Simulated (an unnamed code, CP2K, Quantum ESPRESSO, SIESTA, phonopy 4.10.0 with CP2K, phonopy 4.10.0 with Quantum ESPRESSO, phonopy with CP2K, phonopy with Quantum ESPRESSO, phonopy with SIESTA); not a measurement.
# CaHfTe3 (Pm-3m): modes at Γ in several programs

Aim: the zone-centre modes of CaHfTe3 (Pm-3m) from the forces on displaced atoms, in more than one program.

Main program and level: Quantum ESPRESSO 7.5; DFT PBE, scalar-relativistic, plane waves, SSSP efficiency pseudopotentials (first level).

Report form: the programs' logs are mostly left out.

The structure was built from a prototype and need not be the compound's stable phase.

**1. Set-up**

It takes space group Pm-3m (No. 221, cubic). Conventional cell: a = 5.665 Å, b = 5.665 Å, c = 5.665 Å, α = 90.00°, β = 90.00°, γ = 90.00°. Ca has 12 Te at 4.01 Å nearest. Nearest to Hf lie 6 Te at 2.83 Å. Nearest to Te lie 2 Hf at 2.83 Å and 4 Ca at 4.01 Å. Farther neighbours and most contacts between anions are not listed.

As a file:

```cif
data_structure
_symmetry_space_group_name_H-M 'P 1'
_symmetry_Int_Tables_number 1
_cell_length_a 5.6648
_cell_length_b 5.6648
_cell_length_c 5.6648
_cell_angle_alpha 90.000
_cell_angle_beta 90.000
_cell_angle_gamma 90.000
_cell_volume 181.78
loop_
_atom_site_label
_atom_site_type_symbol
_atom_site_fract_x
_atom_site_fract_y
_atom_site_fract_z
_atom_site_occupancy
Ca1 Ca 0.00000 0.00000 0.00000 1
Hf2 Hf 0.50000 0.50000 0.50000 1
Te3 Te 0.50000 0.50000 0.00000 1
Te4 Te 0.50000 0.00000 0.50000 1
Te5 Te 0.00000 0.50000 0.50000 1
```

**2. A first look**

A cheap run with smearing and empty bands tells whether the crystal has a gap, which sets the smearing width and the k meshes later on.

This step: DFT PBE, scalar-relativistic, plane waves, PAW; PAW set soft_1 (unnamed code).

Input file input.yaml:

```yaml
crystal:
  lattice:
    - [5.6648, 0.0, 0.0]
    - [0.0, 5.6648, 0.0]
    - [0.0, 0.0, 5.6648]
  atoms:
    - { symbol: Ca, position: [0.0, 0.0, 0.0] }
    - { symbol: Hf, position: [0.5, 0.5, 0.5] }
    - { symbol: Te, position: [0.5, 0.5, 0.0] }
    - { symbol: Te, position: [0.5, 0.0, 0.5] }
    - { symbol: Te, position: [0.0, 0.5, 0.5] }
kpoints:
  mp_grid: { grid: [4, 4, 4] }
hamiltonian:
  xc: pbe
  pseudopotentials: { kind: paw, paw: { folder: soft_1 } }
scf:
  occupations: { method: gaussian, width: 0.1 }
output:
  forces: true
  stress: true
  eigenvalues: true
```

On the command line:

```
dft run input.yaml --threads 4 --pin off --max-ram 9216MiB --backend cpu --events-out ev --progress --plain --runs-dir out
```

Elapsed: 2.4 s, on 4 threads of Arm Neoverse V1, shared host; peak memory 0.55 GiB; 8.9 s of CPU time.

Numbers from this step:

```yaml
pressure: -1.716 GPa
volume_per_atom: 36.36 Å³
gap_on_the_k_mesh: 0 eV
```

No gap opens on this mesh, so smearing is kept; the start stands at -1.7 GPa.

**3. Relaxing the cell, Quantum ESPRESSO PBE**

A level has its own equilibrium cell, which is sought here; levels that aren't relaxed below take the first one's cell. Plane waves with SSSP efficiency potentials: the basis doesn't move with the atoms and converges with the cutoff.

This step: DFT PBE, scalar-relativistic, plane waves, SSSP efficiency pseudopotentials (Quantum ESPRESSO 7.5).

Input file relax.py:

```python
import os
import numpy as np
from ase.io import read, write
from ase.calculators.espresso import Espresso, EspressoProfile
from ase.constraints import FixSymmetry
from ase.optimize import BFGS
from ase.filters import FrechetCellFilter

def calculator(label):
    return Espresso(profile=EspressoProfile(command='mpirun -n 4 pw.x -nk 4', pseudo_dir=os.path.abspath('pseudo')), directory=label,
                    pseudopotentials={'Ca': 'Ca.upf', 'Hf': 'Hf.upf', 'Te': 'Te.upf'}, kpts=(6, 6, 6),
                    input_data=dict(ecutwfc=61.0, ecutrho=488.0, occupations='smearing', smearing='fd', degauss=0.00735, conv_thr=1e-10,
                                    mixing_beta=0.7, electron_maxstep=200, tprnfor=True, tstress=True, disk_io='none'))

atoms = read('POSCAR')
atoms.set_constraint(FixSymmetry(atoms, symprec=1e-3))
atoms.calc = calculator('relax')
opt = BFGS(FrechetCellFilter(atoms), trajectory='relax.traj')
if not opt.run(fmax=0.002, steps=80):
    raise RuntimeError('relaxation not converged')
print('cell', atoms.cell.cellpar().round(4), 'volume per atom', round(atoms.get_volume() / len(atoms), 4))
```

Input file POSCAR:

```
Ca Hf Te
 1.0000000000000000
     5.6647999999999996    0.0000000000000000    0.0000000000000000
     0.0000000000000000    5.6647999999999996    0.0000000000000000
     0.0000000000000000    0.0000000000000000    5.6647999999999996
 Ca  Hf  Te 
   1   1   3
Direct
  0.0000000000000000  0.0000000000000000  0.0000000000000000
  0.5000000000000000  0.5000000000000000  0.5000000000000000
  0.5000000000000000  0.5000000000000000  0.0000000000000000
  0.5000000000000000  0.0000000000000000  0.5000000000000000
  0.0000000000000000  0.5000000000000000  0.5000000000000000
```

On the command line:

```
python relax.py
```

The steps of the relaxation:

| step | energy less that of the first step (eV) | volume (Å³) |
| --- | --- | --- |
| 1 | 0.0000 | 181.78 |
| 2 | -0.0052 | 181.23 |
| 3 | -0.0319 | 175.17 |
| 4 | -0.0320 | 175.42 |

| conventional cell, symmetrised | before | after | change |
| --- | --- | --- | --- |
| a (Å) | 5.665 | 5.598 | -1.2 % |
| b (Å) | 5.665 | 5.598 | -1.2 % |
| c (Å) | 5.665 | 5.598 | -1.2 % |
| volume (Å³/atom) | 36.36 | 35.08 | -3.5 % |

Final coordinates:

```cif
data_structure
_symmetry_space_group_name_H-M 'P 1'
_symmetry_Int_Tables_number 1
_cell_length_a 5.5980
_cell_length_b 5.5980
_cell_length_c 5.5980
_cell_angle_alpha 90.000
_cell_angle_beta 90.000
_cell_angle_gamma 90.000
_cell_volume 175.42
loop_
_atom_site_label
_atom_site_type_symbol
_atom_site_fract_x
_atom_site_fract_y
_atom_site_fract_z
_atom_site_occupancy
Ca1 Ca 0.00000 0.00000 0.00000 1
Hf2 Hf 0.50000 0.50000 0.50000 1
Te3 Te 0.50000 0.50000 0.00000 1
Te4 Te 0.50000 0.00000 0.50000 1
Te5 Te 0.00000 0.50000 0.50000 1
```

Numbers from this step:

* volume per atom: 35.08 Å³

The cutoff is raised for this step, since the stress converges more slowly than the forces and a low one would shrink the cell.

**4. Displaced cells, Quantum ESPRESSO PBE (own cell)**

At the zone centre all cells move alike, so single atoms of the unit cell are moved, by 0.03 Å along the few directions that symmetry leaves unlike.

Input file forces.py:

```python
import os
import numpy as np
from ase.io import read, write
from ase.calculators.espresso import Espresso, EspressoProfile
from glob import glob

def calculator(label):
    return Espresso(profile=EspressoProfile(command='mpirun -n 4 pw.x -nk 4', pseudo_dir=os.path.abspath('pseudo')), directory=label,
                    pseudopotentials={'Ca': 'Ca.upf', 'Hf': 'Hf.upf', 'Te': 'Te.upf'}, kpts=(6, 6, 6),
                    input_data=dict(ecutwfc=45.0, ecutrho=360.0, occupations='smearing', smearing='fd', degauss=0.00735, conv_thr=1e-10,
                                    mixing_beta=0.7, electron_maxstep=200, tprnfor=True, tstress=False, disk_io='none'))

forces = []
for name in sorted(glob('POSCAR-*')):
    atoms = read(name, format='vasp')
    atoms.calc = calculator(name.replace('POSCAR', 'disp'))
    forces.append(atoms.get_forces())
    print(name, 'energy', round(atoms.get_potential_energy(), 6), 'eV  largest force', round(float(abs(forces[-1]).max()), 5), 'eV/A', flush=True)
np.save('forces.npy', np.array(forces))
```

Input file POSCAR:

```
Ca Hf Te
 1.0000000000000000
     5.5979683999999992    0.0000000000000000    0.0000000000000000
     0.0000000000000000    5.5979683999999992    0.0000000000000000
     0.0000000000000000    0.0000000000000000    5.5979683999999992
 Ca  Hf  Te 
   1   1   3
Direct
  0.0000000000000000  0.0000000000000000  0.0000000000000000
  0.5000000000000000  0.5000000000000000  0.5000000000000000
  0.5000000000000000  0.5000000000000000  0.0000000000000000
  0.5000000000000000  0.0000000000000000  0.5000000000000000
  0.0000000000000000  0.5000000000000000  0.5000000000000000
```

Input file displace.py:

```python
import phonopy
from phonopy.interface.calculator import read_crystal_structure, write_supercells_with_displacements

cell, info = read_crystal_structure('POSCAR', interface_mode='vasp')
ph = phonopy.Phonopy(cell, supercell_matrix=[1, 1, 1], primitive_matrix='P')
ph.generate_displacements(distance=0.03)
write_supercells_with_displacements('vasp', ph.supercell, ph.supercells_with_displacements)
ph.save('phonopy_disp.yaml')
print(len(ph.supercells_with_displacements), 'displaced supercells of', len(ph.supercell), 'atoms')
```

On the command line:

```
python displace.py
python forces.py
```

The largest force components lie between 0.047 and 0.24 eV/Å. The forces are taken at 45 Ry, well under the cutoff of the relaxation, so they carry a larger basis error.

**5. From forces to phonons, Quantum ESPRESSO PBE (own cell)**

Forces over shifts give the constants, symmetry fills in the rest, and the drift of the forces is removed so that the acoustic modes vanish at Γ.

Input file phonons.py:

```python
import numpy as np
import phonopy

ph = phonopy.load('phonopy_disp.yaml', produce_fc=False, is_nac=False)
f = np.load('forces.npy')
ph.forces = f - f.mean(axis=1, keepdims=True)
ph.produce_force_constants()
ph.symmetrize_force_constants()
ph.run_qpoints([[0, 0, 0]])
print('THz', np.round(ph.qpoints.frequencies[0], 3))
ph.set_irreps([0, 0, 0], degeneracy_tolerance=0.05)
ph.show_irreps()
```

On the command line:

```
python phonons.py
```

Worked out from the results:

* highest optical zone-centre mode (no LO-TO term): 181.7 cm⁻¹
* lowest optical zone-centre mode: -109.2 cm⁻¹

No LO-TO term; unit eigenvectors of the mass-weighted matrix. The modes at Γ (shares of kinetic energy by element, %) (negative means imaginary):

```csv
mode,frequency (cm⁻¹),symmetry,Ca %,Hf %,Te %
1,-109.2,T1u,90,0,10
2,-109.2,T1u,90,0,10
3,-109.2,T1u,90,0,10
4,-63.6,T2u,0,0,100
5,-63.6,T2u,0,0,100
6,-63.6,T2u,0,0,100
7,-17.4,T1u,4,47,49
8,-17.4,T1u,4,47,49
9,-17.4,T1u,4,47,49
10,0.0,T1u,7,30,64
11,0.0,T1u,7,30,64
12,0.0,T1u,7,30,64
13,181.7,T1u,0,23,77
14,181.7,T1u,0,23,77
15,181.7,T1u,0,23,77
```

Displacements in mode 2 (-109.2 cm⁻¹), the largest set to 1:
```
Ca1  0.00  0.25  1.00
Hf2  0.00  0.00 -0.01
Te3  0.00 -0.03 -0.04
Te4  0.00 -0.01 -0.13
Te5  0.00 -0.03 -0.13
```

Displacements in mode 6 (-63.6 cm⁻¹), the largest set to 1:
```
Ca1  0.00  0.00  0.00
Hf2  0.00  0.00  0.00
Te3  0.00 -0.08  0.00
Te4  0.00  0.00  1.00
Te5  0.00  0.08 -1.00
```

The lowest optical mode at Γ is imaginary, 109i cm⁻¹.

**6. Displaced cells, CP2K GFN1-xTB**

Extended tight binding keeps a minimal basis and fitted matrix elements, to save cost against DFT; its parameters were fitted to molecules.

This step: GFN1-xTB tight binding, periodic (CP2K 2026.2).

Input file forces.py:

```python
import os
import numpy as np
from ase.io import read, write
from ase.calculators.cp2k import CP2K
from glob import glob

INP = '''&FORCE_EVAL
 &DFT
  &QS
   METHOD xTB
   EPS_DEFAULT 1E-12
   &XTB
    GFN_TYPE 1
    DO_EWALD T
    CHECK_ATOMIC_CHARGES F
   &END
  &END
  &POISSON
   &EWALD
    EWALD_TYPE SPME
    ALPHA 1.0
    GMAX 75
   &END
  &END
  &KPOINTS
   SCHEME MONKHORST-PACK 6 6 6
   GAMMA_CENTERED T
  &END
  &SCF
   EPS_SCF 1E-6
   SCF_GUESS ATOMIC
   ADDED_MOS 10
   &DIAGONALIZATION
   &END
   &MIXING
    METHOD BROYDEN_MIXING
    ALPHA 0.2
    NBUFFER 10
   &END
   &SMEAR
    METHOD FERMI_DIRAC
    ELECTRONIC_TEMPERATURE 1160
   &END
  &END
 &END
&END'''

def calculator(label):
    return CP2K(command='mpirun -n 4 cp2k.psmp -s', label=label, xc=None, basis_set=None, basis_set_file=None, potential_file=None,
                pseudo_potential=None, cutoff=None, max_scf=200, poisson_solver=None, stress_tensor=False, print_level='MEDIUM', inp=INP)

forces = []
for name in sorted(glob('POSCAR-*')):
    atoms = read(name, format='vasp')
    atoms.calc = calculator(name.replace('POSCAR', 'disp'))
    forces.append(atoms.get_forces())
    print(name, 'energy', round(atoms.get_potential_energy(), 6), 'eV  largest force', round(float(abs(forces[-1]).max()), 5), 'eV/A', flush=True)
    atoms.calc.close()
np.save('forces.npy', np.array(forces))
```

POSCAR is that of step 4.

displace.py is that of step 4.

On the command line:

```
python displace.py
python forces.py
```

Numbers from this step:

```yaml
net_force_left_over_by_displaced_cell: 0, 0, 0 eV/Å
```

The largest force components lie between 0.18 and 0.38 eV/Å.

**7. Force constants by phonopy, CP2K GFN1-xTB**

phonons.py is that of step 5.

On the command line:

```
python phonons.py
```

Worked out from the results:

* highest optical zone-centre mode (no LO-TO term): 226.9 cm⁻¹
* lowest optical zone-centre mode: -215.7 cm⁻¹

No LO-TO term; unit eigenvectors of the mass-weighted matrix. Modes at Γ, with each element's share of the kinetic energy (negative means imaginary):

```
mode  frequency (cm⁻¹)  symmetry  Ca %  Hf %  Te %
   1            -215.7       T1u    87     0    13
   2            -215.7       T1u    87     0    13
   3            -215.7       T1u    87     0    13
   4             -72.8       T2u     0     0   100
   5             -72.8       T2u     0     0   100
   6             -72.8       T2u     0     0   100
   7               0.0       T1u     7    30    64
   8               0.0       T1u     7    30    64
   9               0.0       T1u     7    30    64
  10              63.2       T1u     6    38    56
  11              63.2       T1u     6    38    56
  12              63.2       T1u     6    38    56
  13             226.9       T1u     0    32    68
  14             226.9       T1u     0    32    68
  15             226.9       T1u     0    32    68
```

Displacements in mode 1 (-215.7 cm⁻¹), the largest set to 1:
```
Ca1  0.00 -0.53  1.00
Hf2  0.00  0.00  0.01
Te3  0.00  0.08 -0.02
Te4  0.00  0.01 -0.15
Te5  0.00  0.08 -0.15
```

Displacements in mode 14 (226.9 cm⁻¹), the largest set to 1:
```
Ca1  0.00  0.01 -0.01
Hf2  0.00 -0.59  0.41
Te3  0.00 -0.09 -0.70
Te4  0.00  1.00  0.06
Te5  0.00 -0.09  0.06
```

The highest optical mode goes from 182 cm⁻¹ in the first level to 227 cm⁻¹ in the same cell, which was relaxed with PBE and not with GFN1-xTB.

**8. Side by side: Quantum ESPRESSO PBE SSSP efficiency 45 (own cell) and CP2K GFN1-xTB**

Both runs label their modes, so like is set beside like.

Numbers from this step:

```yaml
root_mean_square_difference: 70.67 cm⁻¹
largest_difference: 106.6 cm⁻¹
```

Optical modes, paired by symmetry label. Frequencies side by side, by row:

```
q (reciprocal lattice)  mode  Quantum ESPRESSO PBE SSSP efficiency 45 (own cell) (cm⁻¹)  CP2K GFN1-xTB (cm⁻¹)
                 0 0 0     1                                                     -109.2                -215.7
                 0 0 0     2                                                     -109.2                -215.7
                 0 0 0     3                                                     -109.2                -215.7
                 0 0 0     4                                                     -63.59                -72.85
                 0 0 0     5                                                     -63.59                -72.85
                 0 0 0     6                                                     -63.59                -72.85
                 0 0 0     7                                                     -17.41                 63.19
                 0 0 0     8                                                     -17.41                 63.19
                 0 0 0     9                                                     -17.41                 63.19
                 0 0 0    13                                                      181.7                 226.9
                 0 0 0    14                                                      181.7                 226.9
                 0 0 0    15                                                      181.7                 226.9
```

The largest difference on the solved modes is 106.6 cm⁻¹, 59 % of the first level's highest frequency, on a mode that goes from 109i to 216i cm⁻¹.

**9. All levels side by side**

Results are set side by side.

Optical modes at the zone centre, no LO-TO term. Levels:

```
                                             level  volume (Å³/atom)  highest (cm⁻¹)  median (cm⁻¹)  lowest optical (cm⁻¹)  imaginary modes
Quantum ESPRESSO PBE SSSP efficiency 45 (own cell)             35.09           181.7          -40.5                 -109.2                9
                                     CP2K GFN1-xTB             35.09           226.9           -4.8                 -215.7                6
```

The highest mode spans 181.7 to 226.9 cm⁻¹ over the rows.

**10. Outcome**

| Property | Result |
| --- | --- |
| space group after relaxation | Pm-3m |
| highest and lowest optical mode, Quantum ESPRESSO PBE SSSP efficiency 45 (own cell) | 182 and -109 cm⁻¹ |
| highest and lowest optical mode, CP2K GFN1-xTB | 227 and -216 cm⁻¹ |
| highest optical zone-centre mode (no LO-TO term) (first level) | 181.7 cm⁻¹ |

In words: With Quantum ESPRESSO PBE the optical modes of CaHfTe3 at the zone centre run from 109i to 182 cm⁻¹, so the structure is a saddle point at this level. In the first level's cell, CP2K GFN1-xTB misses Quantum ESPRESSO PBE SSSP efficiency 45 by 39 % of its highest frequency (root mean square). Imaginary modes count as negative numbers here; near zero a small change of the force constants moves a frequency far, so these shares overstate differences in soft modes and another measure could rank the levels otherwise. Run on this crystal but set aside and not shown: SIESTA PBE SZP (a faulty published potential; it missed the first level by 15 % in the root mean square). Every level has imaginary modes at the zone centre, so this structure is a saddle point. Fitted and semiempirical models are trusted only near the systems that they were fitted to. Left out of this account: PBE with numerical atomic orbitals (SZP), PseudoDojo NC converted to PSML, since a potential file or the pair correction is known to be faulty here. What is said of the levels holds for those shown. These are harmonic frequencies at zero temperature: anharmonic shifts and linewidths and thermal expansion are left out. Spin-orbit coupling is left out, which can matter for the heavy elements here. In a metal the frequencies hang on the k mesh and the smearing, most of all near Kohn anomalies. The structure is a hypothetical one, built on a prototype. The electrons are smeared by 0.0999611 eV in the forces, which acts like an electron temperature; in a metal or semimetal, modes can move by several per cent with it and with the k mesh.

[Host names and launcher messages were left out of these logs when they were recorded.]

[Logs are printed without paths, hosts, clocks, repeated set-up lines and the standing remarks that a program may print on its own settings, such as how far it seeks lower states.]

[Hosts, paths, dates, database ids (printed as entryN), source tags and the programs' standing remarks are cut or masked in the printed files.]
